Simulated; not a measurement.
```json
{"subject": "Pd(111) / 6.0 Å vacuum / Pt(111) under bias", "lattice_ang": [[2.7505, 0.0, 0.0], [-1.3753, 2.382, 0.0], [0.0, 0.0, 65.4744]], "atoms": [["Pd", 0.0, 0.0, 0.1069], ["Pd", 0.3333, 0.6667, 0.1412], ["Pd", 0.6667, 0.3333, 0.1755], ["Pd", 0.0, 0.0, 0.2098], ["Pd", 0.3333, 0.6667, 0.2441], ["Pd", 0.6667, 0.3333, 0.2784], ["Pd", 0.0, 0.0, 0.3127], ["Pd", 0.3333, 0.6667, 0.347], ["Pd", 0.6667, 0.3333, 0.3813], ["Pd", 0.0, 0.0, 0.4156], ["Pd", 0.3333, 0.6667, 0.4499], ["Pt", 0.0, 0.0, 0.5416], ["Pt", 0.3333, 0.6667, 0.5767], ["Pt", 0.6667, 0.3333, 0.6119], ["Pt", 0.0, 0.0, 0.647], ["Pt", 0.3333, 0.6667, 0.6822], ["Pt", 0.6667, 0.3333, 0.7173], ["Pt", 0.0, 0.0, 0.7525], ["Pt", 0.3333, 0.6667, 0.7876], ["Pt", 0.6667, 0.3333, 0.8228], ["Pt", 0.0, 0.0, 0.8579], ["Pt", 0.3333, 0.6667, 0.8931]], "method": "plane-wave DFT, PBE, PAW files; density and current solved under bias between two reservoirs (Landauer), atoms on ideal sites; PAW set soft_1 (and 2 further levels or steps)", "program": "unnamed code", "settings_of_one_run": "cutoff 420 eV, 8×8×1 k-mesh, Fermi-Dirac occupations, smearing width 0.1 eV, left face Pd(111), right face Pt(111), gap 6 A, plane to plane, PAW set soft 1", "cost": "2 runs, 29 min in all on 4 threads of Arm Neoverse V2, shared host (the runs of this entry)", "notes": "The program’s warnings: xc potential rough in thin density. Spin-orbit coupling is left out, which matters for Pt.", "results": {"conductance_at_0_v": "4.5e12 S/m²", "current_density_at_minus_1_v": "-6.68e12 A/m²", "current_density_at_minus_0p5_v": "-2.52e12 A/m²", "current_density_at_0p5_v": "2.83e12 A/m²", "current_density_at_1_v": "5.99e12 A/m²", "voltage_drop_at_1_v": "0.998 V"}}
```

[Logs are printed without paths, hosts, clocks, repeated set-up lines and the standing remarks that a program may print on its own settings, such as how far it seeks lower states.]

[Hosts, paths, dates, database ids (printed as entryN), source tags and the programs' standing remarks are cut or masked in the printed files.]
